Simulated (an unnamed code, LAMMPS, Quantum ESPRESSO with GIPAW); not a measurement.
# 29Si and 17O NMR of a model of amorphous hafnium silicate

Aim: build a small model, relax it by DFT, and compute the NMR parameters of every atom, sorted by its surroundings. The system is an amorphous hafnium silicate of 39 atoms, Hf2Si11O26.

This is a report of a sequence of runs, with most program output left out.

### 1. Making the glass

A glass has no crystal structure to start from, so one is made by melting and cooling. A pair potential does this in seconds, where DFT would need days.

11 SiO2 and 2 ZrO2 are placed at random in a cube, melted at 4000 K and cooled at 20 K/ps under a pair potential with partial charges, then annealed from 600 K and put through a short minimisation. The parameters are a working set for making starting structures, not a validated force field for this composition.

File glass.data:

```
glass

39 atoms
3 atom types

0 8.2962 xlo xhi
0 8.2962 ylo yhi
0 8.2962 zlo zhi

Masses

1 28.085 # Si
2 91.224 # Zr
3 15.999 # O

Atoms # charge

1 1 2.4000 7.1760 4.8231 1.9459
2 1 2.4000 3.5744 4.1620 4.5772
3 1 2.4000 3.8830 6.2904 3.4249
4 1 2.4000 0.0687 2.0810 6.4464
5 1 2.4000 7.9894 5.1220 0.2291
6 1 2.4000 6.3192 4.7012 7.1121
7 1 2.4000 0.6643 6.2798 6.3640
8 1 2.4000 7.0451 0.0866 5.7541
9 1 2.4000 4.1459 1.7939 7.5593
10 1 2.4000 3.8197 1.4094 3.3208
11 1 2.4000 1.8702 4.9299 7.8910
12 2 2.4000 5.7831 7.1018 7.9545
13 2 2.4000 1.1698 4.2100 3.1596
14 3 -1.2000 5.3578 3.3795 0.0500
15 3 -1.2000 6.8704 1.2697 0.4029
16 3 -1.2000 0.9766 7.4470 2.6257
17 3 -1.2000 2.5802 7.1118 5.7976
18 3 -1.2000 4.5574 0.1328 5.5613
19 3 -1.2000 2.5373 5.7754 2.3558
20 3 -1.2000 7.9567 6.3160 3.1215
21 3 -1.2000 6.1467 2.5952 6.4705
22 3 -1.2000 2.3332 3.9617 1.6058
23 3 -1.2000 5.0991 2.6130 2.1978
24 3 -1.2000 6.0825 1.6658 3.5318
[... 12 lines left out ...]
37 3 -1.2000 6.5537 7.4841 3.1293
38 3 -1.2000 3.2508 3.5923 7.9813
39 3 -1.2000 6.3659 4.9512 4.8701
```

File in.glass:

```
units metal
atom_style charge
boundary p p p
read_data glass.data
pair_style hybrid/overlay coul/dsf 0.25 8.0 pedone 5.5
pair_coeff * * coul/dsf
pair_coeff 1 1 pedone 0 1 1 20 # Si-Si
pair_coeff 1 2 pedone 0 1 1 20 # Si-Zr
pair_coeff 1 3 pedone 0.340554 2.0067 2.1 1 # Si-O
pair_coeff 2 2 pedone 0 1 1 20 # Zr-Zr
pair_coeff 2 3 pedone 0.206237 2.479675 2.436997 1 # Zr-O
pair_coeff 3 3 pedone 0.042395 1.379316 3.618701 22 # O-O
neigh_modify every 1 delay 0 check yes one 4000
minimize 1e-6 1e-6 300 3000
reset_timestep 0
timestep 0.001
velocity all create 4000 5277 mom yes rot yes
thermo_style custom step temp pe press vol density
thermo 5000
fix 1 all nvt temp 4000 4000 0.1
run 20000
unfix 1
timestep 0.002
thermo 7708
dump 1 all custom 18500 quench.dump id type xs ys zs
dump_modify 1 sort id
fix 2 all nvt temp 4000 300 0.1
run 92500
unfix 2
undump 1
thermo 2500
fix 3 all npt temp 600 300 0.1 iso 1.0 1.0 1.0
run 15000
unfix 3
fix 4 all box/relax iso 0.0
minimize 1e-10 1e-8 2000 20000
write_dump all custom final.dump id type xs ys zs modify sort id
```

Launch:

```
$ lmp -in in.glass -log none -nocite
```

After the quench: Zr replaced by Hf.

### 2. DFT relaxation

NMR parameters follow bond lengths and angles closely, so the start is relaxed by DFT first. Cell and atoms are free.

This step: DFT, PBE, plane waves, PAW, scalar-relativistic, relaxation; PAW set soft_1 (unnamed code).

File input.yaml:

```yaml
crystal:
  lattice:
    - [7.9135656745, 0.0, 0.0]
    - [0.0, 7.9135656745, 0.0]
    - [0.0, 0.0, 7.9135656745]
  atoms:
    - { symbol: Hf, position: [0.303812, 0.710681, 0.724852] }
    - { symbol: Hf, position: [0.832009, 0.281369, 0.200885] }
    - { symbol: Si, position: [0.797933, 0.560972, 0.463107] }
    - { symbol: Si, position: [0.082562, 0.372057, 0.552712] }
    - { symbol: Si, position: [0.966131, 0.893756, 0.355721] }
    - { symbol: Si, position: [0.82221, 0.21832, 0.821735] }
    - { symbol: Si, position: [0.242872, 0.396751, 0.030989] }
    - { symbol: Si, position: [0.713785, 0.580089, 0.852059] }
[... 27 atom lines left out ...]
    - { symbol: O, position: [0.077872, 0.301727, 0.100676] }
    - { symbol: O, position: [0.355192, 0.477585, 0.192777] }
    - { symbol: O, position: [0.195787, 0.553045, 0.922139] }
    - { symbol: O, position: [0.523564, 0.621272, 0.839622] }
  symmetry: { detect: false }
kpoints:
  mp_grid: { grid: [2, 2, 2] }
scf:
  occupations: { method: fermi_dirac, width: 0.05 }
hamiltonian:
  xc: pbe
  pseudopotentials: { kind: paw, paw: { folder: soft_1 } }
output:
  forces: true
  stress: true
relax:
  f_tol: 0.04
  max_steps: 150
  escape_saddle: false
  cell: { stress_tol: 0.4, fix: [] }
```

Launch:

```
$ dft run input.yaml --threads 4 --pin off --max-ram 16384MiB --backend cpu --events-out ev --progress --plain --runs-dir out
```

It took 1.8 min on 4 threads of Arm Neoverse V2, shared host; peak memory 2 GiB; 7.1 min of CPU time.

Step by step:

```csv
step,energy less that of the first step (eV),largest force component (eV/Å),pressure (GPa),volume (Å³)
1,0.0000,2.6505,5.40,495.58
2,-1.4622,1.1562,3.78,497.00
3,-1.9886,0.6787,-0.30,507.39
4,-2.2873,1.1213,0.61,501.81
5,-2.4148,0.3243,0.10,506.46
6,-2.4324,0.0960,-0.04,506.78
7,-2.4347,0.0224,0.02,507.05
8*,-2.4953,0.0253,0.22,507.05
9,-2.4967,0.0207,0.03,508.08
10*,-2.4991,0.0207,0.03,508.08
```

Relaxation steps marked * repeat the geometry before them on a plane-wave basis chosen anew for their cell, so energy and pressure can jump there.

```csv
cell as run,before,after,change
a (Å),7.914,8.239,+4.1 %
b (Å),7.914,7.691,-2.8 %
c (Å),7.914,8.026,+1.4 %
α (°),90.00,92.14,+2.4 %
β (°),90.00,88.66,-1.5 %
γ (°),90.00,90.55,+0.6 %
volume (Å³/atom),12.71,13.03,+2.5 %
```

The atoms that moved most (Å, as changes of fractional coordinates times the final cell):

```csv
atom,dx,dy,dz,length
O23,-0.137,-0.176,0.428,0.483
O29,-0.274,-0.274,-0.203,0.437
O38,0.200,0.257,0.261,0.417
O32,0.254,0.146,-0.086,0.306
O14,0.123,-0.206,-0.160,0.289
O17,0.174,0.206,0.091,0.285
O37,0.156,-0.205,0.077,0.269
O28,0.228,-0.107,-0.035,0.254
```

Final coordinates:

```cif
data_structure
_symmetry_space_group_name_H-M 'P 1'
_symmetry_Int_Tables_number 1
_cell_length_a 8.2389
_cell_length_b 7.6908
_cell_length_c 8.0265
_cell_angle_alpha 92.143
_cell_angle_beta 88.664
_cell_angle_gamma 90.551
_cell_volume 508.08
loop_
_atom_site_label
_atom_site_type_symbol
_atom_site_fract_x
_atom_site_fract_y
_atom_site_fract_z
_atom_site_occupancy
Hf1 Hf 0.29383 0.68937 0.74190 1
Hf2 Hf 0.85364 0.26751 0.18936 1
Si3 Si 0.80187 0.57231 0.45263 1
Si4 Si 0.05940 0.35589 0.56157 1
Si5 Si 0.98561 0.89912 0.33346 1
Si6 Si 0.80289 0.21505 0.81940 1
Si7 Si 0.25107 0.40884 0.04413 1
Si8 Si 0.70673 0.58984 0.83871 1
Si9 Si 0.97084 0.87807 0.94826 1
Si10 Si 0.43945 0.10437 0.83264 1
Si11 Si 0.51149 0.96765 0.16768 1
Si12 Si 0.28068 0.03972 0.48310 1
Si13 Si 0.48044 0.59206 0.31115 1
O14 O 0.14345 0.88772 0.45245 1
O15 O 0.41782 0.64370 0.49662 1
O16 O 0.66786 0.48719 0.32138 1
O17 O 0.39388 0.04243 0.31895 1
O18 O 0.43136 0.96241 0.97889 1
O19 O 0.02818 0.84963 0.13908 1
O20 O 0.84872 0.76802 0.40960 1
O21 O 0.53998 0.76267 0.20515 1
O22 O 0.36925 0.99751 0.66191 1
O23 O 0.12608 0.52988 0.64588 1
O24 O 0.20792 0.23386 0.50067 1
O25 O 0.76364 0.54772 0.64505 1
O26 O 0.76964 0.40154 0.93178 1
O27 O 0.34194 0.27458 0.90023 1
O28 O 0.65499 0.11171 0.16229 1
O29 O 0.93104 0.23887 0.66907 1
O30 O 0.81498 0.74798 0.91760 1
O31 O 0.62571 0.14517 0.76430 1
O32 O 0.91994 0.09521 0.34436 1
O33 O 0.94764 0.42936 0.40246 1
O34 O 0.89096 0.08449 0.94970 1
O35 O 0.11323 0.86749 0.81175 1
O36 O 0.07980 0.32285 0.10653 1
O37 O 0.37393 0.45113 0.20173 1
O38 O 0.21990 0.58722 0.95498 1
O39 O 0.51831 0.62532 0.83692 1
```

### 3. Field gradients

Nuclei with spin above ½ feel the field gradient, which sets the width and offset of their lines. It is a ground-state property, so one SCF run gives it.

This step: DFT, PBE, plane waves, PAW, scalar-relativistic, field gradients; PAW set soft_1, on the relaxed atoms.

File input.yaml:

```yaml
crystal:
  lattice:
    - [8.23825454, -0.03740494, 0.09446299]
    - [-0.03740494, 7.68935766, -0.14663758]
    - [0.09446299, -0.14663758, 8.02456133]
  atoms:
    - { symbol: Hf, position: [0.29382641, 0.68937445, 0.74189702] }
    - { symbol: Hf, position: [0.85363716, 0.26751185, 0.18935526] }
[... 31 atom lines left out ...]
    - { symbol: O, position: [0.89096327, 0.0844911, 0.94969631] }
    - { symbol: O, position: [0.11323364, 0.86748839, 0.81175483] }
    - { symbol: O, position: [0.07979582, 0.32285438, 0.1065283] }
    - { symbol: O, position: [0.3739329, 0.45113479, 0.20172674] }
    - { symbol: O, position: [0.21989908, 0.58721622, 0.95498027] }
    - { symbol: O, position: [0.51831199, 0.62532338, 0.83691807] }
  symmetry: { detect: false }
kpoints:
  mp_grid: { grid: [2, 2, 2] }
scf:
  occupations: { method: fixed }
hamiltonian:
  xc: pbe
  pseudopotentials: { kind: paw, frozen_core: stored, paw: { folder: soft_1 } }
output:
  forces: true
  stress: true
  efg: { quadrupole_moments_barn: { Hf: 3.365, O: -0.02558 } }
  write_density: true
  write_potential: true
  elf: true
  volumetric_format: npy
```

Elapsed: 20 s, on 4 threads; peak memory 2 GiB; 78 s of CPU time.

The largest coupling is 3395.8 MHz, on Hf2 (Hf[7]).

Valence density in the ab plane at fractional z = 0.189, with atoms of Hf and Si and O within 0.2 Å of it. It is the smooth field of the valence electrons, not physical close to the nuclei.

Ten steps, logarithmic in the rise over the least value, from '0' (0 e/Å³) to '9' (37 e/Å³), each cell a mean:
```
11000000011001110000001
33200000001111100000012
54310000001232100000013
44210000001354200000013
22100000002565310000002
10000000002455310000000
00000000001233100000000
00000000001111000000000
00000000111100000000000
00000012332100000000000
00000024553100000000000
00000024664100000000000
12210013442100000012210
23321001221000000146531
22210000000000000279962
11110000000000011379962
00000000000001232257741
00000000000012454223210
00000000000013564210100
00000000011113443100000
00000000111112221000000
```
Columns run along a (8.2 Å), rows up along b (7.7 Å). Atoms in or near the plane, at fractional coordinates: Hf at (0.85, 0.27), Si at (0.51, 0.97), O at (0.54, 0.76), O at (0.37, 0.45).

ELF in the ab plane at fractional z = 0.189, with atoms of Hf and Si and O within 0.2 Å of it. It is the smooth field of the valence electrons, not physical close to the nuclei.

Ten even steps from '_' (0.00) to '@' (0.86), each cell a mean:
```
**##++--______::--==::::::::==++--..______::==
@@@@%%++..______..::::--==--::..________::++%%
%%%%@@**::________::++%%@@%%**::________--##@@
%%@@@@**::______..--##@@%%@@%%++..______::**@@
@@@@%%++..______..++%%%%++##@@##::______..==%%
####++::________..==%%@@##%%@@**..________..==
::::..____________::**%%@@@@##--____________..
______________....::::==**==::________________
____________::==****==::........::..__________
__________::++%%%%@@%%++....::==++--..________
..::::....--%%@@####@@##....--****==..________
--++++==..--%%%%++**@@##..__--++++::________..
++%%%%**--::**@@%%@@@@**..__..::..__::==--....
**@@@@%%==..--##%%%%##--__________::**%%%%++::
++@@@@%%++..__::====::______..____++@@@@@@%%--
--##%%##==..____________..==**++::==@@@@@@%%--
..--====..______________--##@@@@**--**@@@@**..
____..__________........++%%@@%%@@++::====::..
..____________::--==::..++@@##**@@%%::__......
____________..--++++==::==@@@@%%@@##::__..::..
......______..--==**==::::**@@%%##==..__......
```
Columns run along a (8.2 Å), rows up along b (7.7 Å). Atoms in or near the plane, at fractional coordinates: Hf at (0.85, 0.27), Si at (0.51, 0.97), O at (0.54, 0.76), O at (0.37, 0.45).

### 4. The SCF step for GIPAW

gipaw.x reads the ground state of pw.x, so the SCF is repeated there with files that carry the core reconstruction and a tight threshold. One k-point at (¼, ¼, ¼) stands for the zone, which converges faster than Γ at the same cost.

A patched development version of Quantum ESPRESSO. The PAW files were made with ld1.x from the pslibrary 1.0.0 recipes, with GIPAW reconstruction switched on.

File scf.in:

```
&control
  calculation = 'scf'
  prefix = 'x'
  outdir = './tmp/'
  pseudo_dir = './'
/
&system
  ibrav = 0
  nat = 39
  ntyp = 3
  ecutwfc = 50
  ecutrho = 330
  nbnd = 112
  nosym = .true.
/
&electrons
  conv_thr = 1.0d-09
  mixing_beta = 0.7
  electron_maxstep = 100
/
ATOMIC_SPECIES
  Hf 178.490 Hf.pbe-spn-kjpaw_psl.1.0.0-gipaw.UPF
  Si 28.085 Si.pbe-n-kjpaw_psl.1.0.0-gipaw.UPF
  O 15.999 O.pbe-n-kjpaw_psl.1.0.0-gipaw.UPF
CELL_PARAMETERS angstrom
  8.23825454 -0.03740494 0.09446299
  -0.03740494 7.68935766 -0.14663758
  0.09446299 -0.14663758 8.02456133
ATOMIC_POSITIONS crystal
  Hf 0.29382641 0.68937445 0.74189702
  Hf 0.85363716 0.26751185 0.18935526
  Si 0.80187314 0.57230944 0.45262800
  Si 0.05939875 0.35589100 0.56156850
  Si 0.98560500 0.89911718 0.33346391
  Si 0.80288613 0.21504854 0.81939704
  Si 0.25107390 0.40883693 0.04412653
  Si 0.70673464 0.58984204 0.83871062
[... 27 atom lines left out ...]
  O 0.07979582 0.32285438 0.10652830
  O 0.37393290 0.45113479 0.20172674
  O 0.21989908 0.58721622 0.95498027
  O 0.51831199 0.62532338 0.83691807
K_POINTS crystal
  1
  0.25 0.25 0.25 1
```

Launch:

```
$ mpirun -np 4 pw.x -in scf.in > scf.out
```

### 5. Shieldings

A weak, long-wave magnetic field induces currents, and the field that they make at each nucleus is its shielding.

File nmr.in:

```
&inputgipaw
  job = 'nmr'
  prefix = 'x'
  tmp_dir = './tmp/'
  restart_mode = 'from_scratch'
  verbosity = 'low'
  q_gipaw = 0.01
  spline_ps = .true.
  conv_threshold = 1.0d-12
  use_nmr_macroscopic_shape = .false.
  pawproj(1) = .true.
  pawproj(2) = .true.
  pawproj(3) = .true.
/
```

Launch:

```
$ mpirun -np 4 gipaw.x -in nmr.in > nmr.out
```

This build of gipaw.x prints that it isn't audited and that its numbers are no references by themselves.

The f-sum rule, a check on cutoff and mesh, is missed by at most 0.054 electrons on its diagonal, or 0.001 an atom. Its off-diagonal terms don't vanish on a single k-point.

(Continued in part 2 of 2.)

[Logs are printed without paths, hosts, clocks, repeated set-up lines and the standing remarks that a program may print on its own settings, such as how far it seeks lower states.]

[Hosts, paths, dates, database ids (printed as entryN), source tags and the programs' standing remarks are cut or masked in the printed files.]

[Where a shifted k mesh is named, it is that of the shielding runs; field gradients and relaxations by the unnamed code can have run on the unshifted mesh.]

[This study's Quantum ESPRESSO runs used a patched development version (8.0dev).]
